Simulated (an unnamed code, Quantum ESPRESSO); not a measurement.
# Nb2CCl2 MXene, 1 layer: biaxial strain by an ASE script, part 2 of 2

Aim: band edges, gap and stiffness of Nb2CCl2 MXene, 1 layer under biaxial strain.

Quantum ESPRESSO 7.5; plane-wave DFT, PBE, GBRV ultrasoft pseudopotentials; geometry by the unnamed code with PAW datasets.

So far: Starting point; Geometry from the unnamed code.

## Step 3: The script

Under ESM bc1 levels count from the vacuum, or from the mean of the two vacuum levels where the sheet has a dipole, so band edges at unlike strains can be compared.

Level of this step: plane-wave DFT, PBE, GBRV ultrasoft pseudopotentials (Quantum ESPRESSO 7.5).

File run.py:

```python
import json
import numpy as np
from ase import Atoms
from ase.calculators.espresso import Espresso, EspressoProfile

profile = EspressoProfile(command='mpirun -n 2 pw.x -nk 2', pseudo_dir='../pseudo')
pseudopotentials = {'C': 'c_pbe_v1.2.uspp.F.UPF', 'Cl': 'cl_pbe_v1.4.uspp.F.UPF', 'Nb': 'nb_pbe_v1.uspp.F.UPF'}
system = {'ecutwfc': 40, 'ecutrho': 200, 'occupations': 'smearing', 'smearing': 'fd', 'degauss': 0.002}


def calculator(name, kpts, **extra):
    data = dict(control=dict(tprnfor=True, verbosity='high', disk_io='none'),
                system=system | extra,
                electrons=dict(conv_thr=1e-09, mixing_beta=0.4, mixing_mode='plain',
                               electron_maxstep=100))
    return Espresso(profile=profile, directory=name, pseudopotentials=pseudopotentials, kpts=kpts, input_data=data)


def centre(atoms):
    z = atoms.positions[:, 2]
    atoms.positions[:, 2] -= (z.max() + z.min()) / 2  # ESM wants the slab about z = 0
    return atoms

sheet = Atoms(
    ['Cl', 'Nb', 'C', 'Nb', 'Cl'],
    scaled_positions=[
        [0.3333333333, 0.6666666667, 0.3625143386],
        [0.6666666667, 0.3333333333, 0.4485264663],
        [0.0000000000, 0.0000000000, 0.4999999996],
        [0.3333333333, 0.6666666667, 0.5514735335],
        [0.6666666667, 0.3333333333, 0.6374856621]],
    cell=[
        [3.327961288908, 0.000000000000, 0.000000000000],
        [-1.663980644454, 2.882099019006, 0.000000000000],
        [0.000000000000, 0.000000000000, 20.904632563500]],
    pbc=True)

rows = []
for strain in [-0.03, -0.015, 0.0, 0.015, 0.03]:
    atoms = sheet.copy()
    atoms.set_cell(sheet.cell.array * [[1 + strain], [1 + strain], [1]], scale_atoms=True)
    atoms = centre(atoms)
    atoms.calc = calculator(f's{strain:+.3f}', (12, 12, 1), assume_isolated='esm', esm_bc='bc1', nbnd=26)
    energy = atoms.get_potential_energy()
    levels = np.array([atoms.calc.get_eigenvalues(kpt=i) for i in range(len(atoms.calc.get_ibz_k_points()))])
    top, bottom = levels[:, 21].max(), levels[:, 22].min()
    direct = (levels[:, 22] - levels[:, 21]).min()
    rows.append([strain, energy, top, bottom, direct])
    print(f'strain {strain:+.3f}: E = {energy:.5f} eV, valence top {top:.3f}, conduction bottom {bottom:.3f}, '
          f'gap {bottom - top:.3f}, least direct gap {direct:.3f} eV')

x, energy, top, bottom, direct = np.array(rows).T
area = np.linalg.norm(np.cross(*sheet.cell[:2]))
stiffness = np.polyfit(x, energy, 2)[0] / area * 16.0218  # C11 + C12, heights clamped
print(f'valence and conduction edges move by {np.polyfit(x, top, 1)[0]:.2f} and {np.polyfit(x, bottom, 1)[0]:.2f} eV per unit biaxial strain')
print(f'C11 + C12 with clamped heights: {stiffness:.1f} N/m')
json.dump(dict(rows=rows, stiffness=stiffness), open('result.json', 'w'))
```

Started as:

```sh
> OMP_NUM_THREADS=1 python run.py
```

Output:

```text
strain -0.030: E = -4276.25597 eV, valence top -2.803, conduction bottom -4.631, gap -1.828, least direct gap 0.000 eV
strain -0.015: E = -4276.38385 eV, valence top -3.036, conduction bottom -4.670, gap -1.635, least direct gap 0.000 eV
strain +0.000: E = -4276.42252 eV, valence top -3.242, conduction bottom -4.747, gap -1.505, least direct gap 0.000 eV
strain +0.015: E = -4276.38409 eV, valence top -3.442, conduction bottom -4.826, gap -1.384, least direct gap 0.000 eV
strain +0.030: E = -4276.27543 eV, valence top -3.635, conduction bottom -4.906, gap -1.270, least direct gap 0.000 eV
valence and conduction edges move by -13.81 and -4.70 eV per unit biaxial strain
C11 + C12 with clamped heights: 291.8 N/m
```

Hardware: 2 MPI ranks of Arm Neoverse V2, shared host.

The input that ASE wrote for the first run, and its log:

```
&CONTROL
   verbosity        = 'high'
   tprnfor          = .true.
   disk_io          = 'none'
   pseudo_dir       = '../pseudo'
/
&SYSTEM
   nbnd             = 26
   ecutwfc          = 40
   ecutrho          = 200
   occupations      = 'smearing'
   degauss          = 0.002
   smearing         = 'fd'
   assume_isolated  = 'esm'
   esm_bc           = 'bc1'
   ntyp             = 3
   nat              = 5
   ibrav            = 0
/
&ELECTRONS
   electron_maxstep = 100
   conv_thr         = 1e-09
   mixing_mode      = 'plain'
   mixing_beta      = 0.4
/
&IONS
/
&CELL
/
&FCP
/
&RISM
/
ATOMIC_SPECIES
Cl 35.45 cl_pbe_v1.4.uspp.F.UPF
Nb 92.90637 nb_pbe_v1.uspp.F.UPF
C 12.011 c_pbe_v1.2.uspp.F.UPF

K_POINTS automatic
12 12 1  0 0 0

CELL_PARAMETERS angstrom
3.22812245024076 0.00000000000000 0.00000000000000
-1.61406122512038 2.79563604843582 0.00000000000000
0.00000000000000 0.00000000000000 20.90463256350000

ATOMIC_POSITIONS angstrom
Cl -0.0000000002 1.8637573657 -2.8740872416  
Nb 1.6140612253 0.9318786827 -1.0760353161  
C 0.0000000000 0.0000000000 -0.0000000157  
Nb -0.0000000002 1.8637573657 1.0760352972  
Cl 1.6140612253 0.9318786827 2.8740872416
```

```text
Program PWSCF v.7.5 starts
[citation notice left out]

     Parallel version (MPI & OpenMP), running on       2 processor cores
     Number of MPI processes:                 2
     Threads/MPI process:                     1

     MPI processes distributed on     1 nodes
[... 1 line left out ...]

Warning: card &CELL ignored
Warning: card &FCP ignored
Warning: card &RISM ignored

     Current dimensions of program PWSCF are:
     Max number of different atomic species (ntypx) = 10
     Max number of k-points (npk) =  40000
     Max angular momentum in pseudopotentials (lmaxx) =  4
     Message from routine setup:
     using ibrav=0 with symmetry is DISCOURAGED, use correct ibrav instead

     K-points division:     npool     =       2
     Subspace diagonalization in iterative solution of the eigenvalue problem:
     a serial algorithm will be used

     G-vector sticks info
     --------------------
     sticks:   dense  smooth     PW     G-vecs:    dense   smooth      PW
     Sum         511     421    121                60891    43623    7373

     Using Slab Decomposition

     bravais-lattice index     =            0
     lattice parameter (alat)  =       6.1003  a.u.
     unit-cell volume          =    1273.1213 (a.u.)^3
     number of atoms/cell      =            5
     number of atomic types    =            3
     number of electrons       =        44.00
     number of Kohn-Sham states=           26
     kinetic-energy cutoff     =      40.0000  Ry
     charge density cutoff     =     200.0000  Ry
     scf convergence threshold =      1.0E-09
     mixing beta               =       0.4000
     number of iterations used =            8  plain     mixing
     Exchange-correlation= SLA  PW   PBE  PBE
                           (   1   4   3   4   0   0   0)

     Effective Screening Medium Method
     =================================
     Boundary Conditions: Vacuum-Slab-Vacuum
     total charge in unit cell        =   0.0000
     grid points for fit at edges     =        4

[... 10 lines left out ...]
     PseudoPot. # 1 for Cl read from file:
     ../pseudo/cl_pbe_v1.4.uspp.F.UPF
     Pseudo is Ultrasoft + core correction, Zval =  7.0
     Generated by new atomic code, or converted to UPF format
     Using radial grid of  909 points,  6 beta functions with:
                l(1) =   0
                l(2) =   0
                l(3) =   1
                l(4) =   1
                l(5) =   2
                l(6) =   2
     Q(r) pseudized with  8 coefficients,  rinner =    1.300   1.300   1.300
                                                       1.300   1.300

     PseudoPot. # 2 for Nb read from file:
     ../pseudo/nb_pbe_v1.uspp.F.UPF
     Pseudo is Ultrasoft + core correction, Zval = 13.0
     Generated by new atomic code, or converted to UPF format
     Using radial grid of  887 points,  6 beta functions with:
                l(1) =   0
[... 944 lines left out ...]

     negative rho (up, down):  3.251E-02 0.000E+00

     Forces acting on atoms (cartesian axes, Ry/au):

     atom    1 type  1   force =     0.00000000    0.00000000   -0.01419529
     atom    2 type  2   force =     0.00000000    0.00000000   -0.02776250
     atom    3 type  3   force =     0.00000000   -0.00000000    0.00000000
     atom    4 type  2   force =     0.00000000    0.00000000    0.02776250
     atom    5 type  1   force =    -0.00000000   -0.00000000    0.01419529
     The non-local contrib.  to forces
     atom    1 type  1   force =     0.00000000    0.00000000    0.23474486
     atom    2 type  2   force =     0.00000000    0.00000000    0.07522936
     atom    3 type  3   force =     0.00000000   -0.00000000    0.00000000
     atom    4 type  2   force =     0.00000000    0.00000000   -0.07522936
     atom    5 type  1   force =     0.00000000    0.00000000   -0.23474486
     The ionic contribution  to forces
     atom    1 type  1   force =     0.00000000   -0.00000000  -99.25640337
     atom    2 type  2   force =    -0.00000000    0.00000000  -82.25867852
     atom    3 type  3   force =    -0.00000000   -0.00000000   -0.00000010
     atom    4 type  2   force =     0.00000000   -0.00000000   82.25867855
     atom    5 type  1   force =    -0.00000000    0.00000000   99.25640344
     The local contribution  to forces
     atom    1 type  1   force =     0.00000000   -0.00000000   99.01219929
     atom    2 type  2   force =    -0.00000002    0.00000001   82.16820701
     atom    3 type  3   force =     0.00000000   -0.00000000    0.00001252
     atom    4 type  2   force =     0.00000002   -0.00000001  -82.16812584
     atom    5 type  1   force =    -0.00000000    0.00000000  -99.01215734
     The core correction contribution to forces
     atom    1 type  1   force =    -0.00000000    0.00000000   -0.00476404
     atom    2 type  2   force =     0.00000000   -0.00000000   -0.01246037
     atom    3 type  3   force =     0.00000000    0.00000000   -0.00000000
     atom    4 type  2   force =    -0.00000000    0.00000000    0.01246034
     atom    5 type  1   force =     0.00000000   -0.00000000    0.00476404
     The Hubbard contrib.    to forces
     atom    1 type  1   force =     0.00000000    0.00000000    0.00000000
     atom    2 type  2   force =     0.00000000    0.00000000    0.00000000
     atom    3 type  3   force =     0.00000000    0.00000000    0.00000000
     atom    4 type  2   force =     0.00000000    0.00000000    0.00000000
     atom    5 type  1   force =     0.00000000    0.00000000    0.00000000
     The SCF correction term to forces
     atom    1 type  1   force =    -0.00000000   -0.00000000    0.00004897
     atom    2 type  2   force =     0.00000000    0.00000000   -0.00001940
     atom    3 type  3   force =    -0.00000000   -0.00000000    0.00000000
     atom    4 type  2   force =    -0.00000000   -0.00000000    0.00001940
     atom    5 type  1   force =     0.00000000    0.00000000   -0.00004897

     Total force =     0.044097     Total SCF correction =     0.000074
     Message from routine punch:
     Nothing written, as per user request (disk_io='none')

[... 1 line left out ...]

[... 1 line left out ...]

[... 1 line left out ...]

[... 3 lines left out ...]

[... 1 line left out ...]

[... 2 lines left out ...]

[... 1 line left out ...]

[... 1 line left out ...]

=------------------------------------------------------------------------------=
   JOB DONE.
=------------------------------------------------------------------------------=
```

This step gave:

```
biaxial stiffness : 291.8 N/m
```

Band edge from the vacuum level against biaxial strain:

| biaxial strain (%) | valence top (eV) | conduction bottom (eV) |
| --- | --- | --- |
| -3.00 | -2.80 | -4.63 |
| -1.50 | -3.04 | -4.67 |
| 0.00 | -3.24 | -4.75 |
| 1.50 | -3.44 | -4.83 |
| 3.00 | -3.64 | -4.91 |

Gap against biaxial strain:

| biaxial strain (%) | on the mesh (eV) | least direct (eV) |
| --- | --- | --- |
| -3.00 | -1.83 | 0 |
| -1.50 | -1.63 | 0 |
| 0.00 | -1.50 | 0 |
| 1.50 | -1.38 | 0 |
| 3.00 | -1.27 | 0 |

Energy over the lowest against biaxial strain:

| biaxial strain (%) | energy over the lowest (meV) |
| --- | --- |
| -3.00 | 167 |
| -1.50 | 38.7 |
| 0.00 | 0 |
| 1.50 | 38.4 |
| 3.00 | 147 |

## Step 4: Running the series: vdW-DF-cx, GBRV ultrasoft

Level of this step: plane-wave DFT, vdW-DF-cx, GBRV ultrasoft pseudopotentials made under PBE (Quantum ESPRESSO 7.5). input_dft overrides the functional of the files.

run.py is the input of step 3 with these lines changed:

```diff
@@ -7,3 +7,3 @@
 pseudopotentials = {'C': 'c_pbe_v1.2.uspp.F.UPF', 'Cl': 'cl_pbe_v1.4.uspp.F.UPF', 'Nb': 'nb_pbe_v1.uspp.F.UPF'}
-system = {'ecutwfc': 40, 'ecutrho': 200, 'occupations': 'smearing', 'smearing': 'fd', 'degauss': 0.002}
+system = {'ecutwfc': 40, 'ecutrho': 200, 'input_dft': 'vdw-df-cx', 'occupations': 'smearing', 'smearing': 'fd', 'degauss': 0.002}
```

Started as:

```sh
> OMP_NUM_THREADS=1 python run.py
```

Output:

```text
strain -0.030: E = -4275.17127 eV, valence top -2.930, conduction bottom -4.763, gap -1.833, least direct gap 0.000 eV
strain -0.015: E = -4275.23951 eV, valence top -3.161, conduction bottom -4.790, gap -1.630, least direct gap 0.000 eV
strain +0.000: E = -4275.22015 eV, valence top -3.364, conduction bottom -4.864, gap -1.500, least direct gap 0.000 eV
strain +0.015: E = -4275.12560 eV, valence top -3.558, conduction bottom -4.938, gap -1.379, least direct gap 0.000 eV
strain +0.030: E = -4274.96199 eV, valence top -3.749, conduction bottom -5.014, gap -1.266, least direct gap 0.000 eV
valence and conduction edges move by -13.57 and -4.34 eV per unit biaxial strain
C11 + C12 with clamped heights: 285.8 N/m
```

This step gave:

```
biaxial stiffness : 285.8 N/m
```

Table of band edge from the vacuum level by biaxial strain:

| biaxial strain (%) | valence top (eV) | conduction bottom (eV) |
| --- | --- | --- |
| -3.00 | -2.93 | -4.76 |
| -1.50 | -3.16 | -4.79 |
| 0.00 | -3.36 | -4.86 |
| 1.50 | -3.56 | -4.94 |
| 3.00 | -3.75 | -5.01 |

The gap by biaxial strain:

| biaxial strain (%) | on the mesh (eV) | least direct (eV) |
| --- | --- | --- |
| -3.00 | -1.83 | 0 |
| -1.50 | -1.63 | 0 |
| 0.00 | -1.50 | 0 |
| 1.50 | -1.38 | 0 |
| 3.00 | -1.27 | 0 |

Energy over the lowest against biaxial strain:

| biaxial strain (%) | energy over the lowest (meV) |
| --- | --- |
| -3.00 | 68.2 |
| -1.50 | 0 |
| 0.00 | 19.4 |
| 1.50 | 114 |
| 3.00 | 278 |

## Step 5: Running the series, with ecutwcf = 40

One more run, with a changed input.

Level of this step: plane-wave DFT, PBE, GBRV ultrasoft pseudopotentials (Quantum ESPRESSO 7.5).

run.py is the input of step 3 with these lines changed:

```diff
@@ -7,3 +7,3 @@
 pseudopotentials = {'C': 'c_pbe_v1.2.uspp.F.UPF', 'Cl': 'cl_pbe_v1.4.uspp.F.UPF', 'Nb': 'nb_pbe_v1.uspp.F.UPF'}
-system = {'ecutwfc': 40, 'ecutrho': 200, 'occupations': 'smearing', 'smearing': 'fd', 'degauss': 0.002}
+system = {'ecutwfc': 40, 'ecutrho': 200, 'occupations': 'smearing', 'smearing': 'fd', 'degauss': 0.002, 'ecutwcf': 40}
 
@@ -14,3 +14,3 @@
                 electrons=dict(conv_thr=1e-09, mixing_beta=0.4, mixing_mode='plain',
-                               electron_maxstep=100))
+                               electron_maxstep=60))
     return Espresso(profile=profile, directory=name, pseudopotentials=pseudopotentials, kpts=kpts, input_data=data)
@@ -38,3 +38,3 @@
 rows = []
-for strain in [-0.03, -0.015, 0.0, 0.015, 0.03]:
+for strain in [-0.03, -0.015, 0.0]:
     atoms = sheet.copy()
```

Started as:

```sh
> OMP_NUM_THREADS=1 python run.py
```

Output:

```text
subprocess.CalledProcessError: the calculator's command failed
```

The input that ASE wrote for the run that failed, and its log:

```
&CONTROL
   verbosity        = 'high'
   tprnfor          = .true.
   disk_io          = 'none'
   pseudo_dir       = '../pseudo'
/
&SYSTEM
   nbnd             = 26
   ecutwfc          = 40
   ecutrho          = 200
   occupations      = 'smearing'
   degauss          = 0.002
   smearing         = 'fd'
   assume_isolated  = 'esm'
   esm_bc           = 'bc1'
   ecutwcf          = 40
   ntyp             = 3
   nat              = 5
   ibrav            = 0
/
&ELECTRONS
   electron_maxstep = 60
   conv_thr         = 1e-09
   mixing_mode      = 'plain'
   mixing_beta      = 0.4
/
&IONS
/
&CELL
/
&FCP
/
&RISM
/
ATOMIC_SPECIES
Cl 35.45 cl_pbe_v1.4.uspp.F.UPF
Nb 92.90637 nb_pbe_v1.uspp.F.UPF
C 12.011 c_pbe_v1.2.uspp.F.UPF

K_POINTS automatic
12 12 1  0 0 0

CELL_PARAMETERS angstrom
3.22812245024076 0.00000000000000 0.00000000000000
-1.61406122512038 2.79563604843582 0.00000000000000
0.00000000000000 0.00000000000000 20.90463256350000

ATOMIC_POSITIONS angstrom
Cl -0.0000000002 1.8637573657 -2.8740872416  
Nb 1.6140612253 0.9318786827 -1.0760353161  
C 0.0000000000 0.0000000000 -0.0000000157  
Nb -0.0000000002 1.8637573657 1.0760352972  
Cl 1.6140612253 0.9318786827 2.8740872416
```

```text
Program PWSCF v.7.5 starts
[citation notice left out]

     Parallel version (MPI & OpenMP), running on       2 processor cores
     Number of MPI processes:                 2
     Threads/MPI process:                     1

     MPI processes distributed on     1 nodes
[... 1 line left out ...]

 %%%%%%%%%%%%%%%%%%%%%%%%%%%%%%%%%%%%%%%%%%%%%%%%%%%%%%%%%%%%%%%%%%%%%%%%%%%%%%
     Error in routine  read_namelists (1):
      bad line in namelist &system: "   ecutwcf          = 40" (error could be in the previous line)
 %%%%%%%%%%%%%%%%%%%%%%%%%%%%%%%%%%%%%%%%%%%%%%%%%%%%%%%%%%%%%%%%%%%%%%%%%%%%%%

     stopping ...
```

The input was rejected at the start.

A key was misspelt on purpose.

The namelist reader stops at a key that the namelist doesn't hold; the line has to be put right or, where the proper key already stands in the input, deleted.

## Step 6: A check by hand

Under equal strain ε in the plane, E = A (C11 + C12) ε². From the points at ±1.5 %: d²E/dε² = (38.66 + 38.43 − 2 × 0.00) meV / 0.015² = 343 eV, and 343/(2 × 9.592 Å²) × 16.02 = 286 N/m.

## Step 7: Summary of results

| Quantity | Value |
| --- | --- |
| C11 + C12, heights clamped, PBE, GBRV ultrasoft | 292 N/m |
| C11 + C12, heights clamped, vdW-DF-cx, GBRV ultrasoft (made under PBE) | 286 N/m |

**Reading.** The sheet's biaxial stiffness comes to 292 N/m (PBE, GBRV ultrasoft). The bands overlap at every strain: the sheet is a metal, and edges by band count are no gaps. Heights are clamped under strain, which makes a sheet with several atomic planes too stiff. Zero strain is the PBE cell; under vdW-DF-cx the energy is lowest near -1.0 %, so its stiffness is taken away from its own minimum. Semilocal gaps are too small. Spin-orbit coupling is left out; depending on the atoms that carry the levels of interest, it can split and shift them by tens to hundreds of meV.

[Logs are printed without paths, hosts, clocks, repeated set-up lines and the standing remarks that a program may print on its own settings, such as how far it seeks lower states.]

[Hosts, paths, dates, database ids (printed as entryN), source tags and the programs' standing remarks are cut or masked in the printed files.]

[Maps of the electrostatic potential energy from the unnamed code leave out the sawtooth potential of an applied field or a dipole correction, so their vacuum need not be flat; planar profiles and work functions include it.]
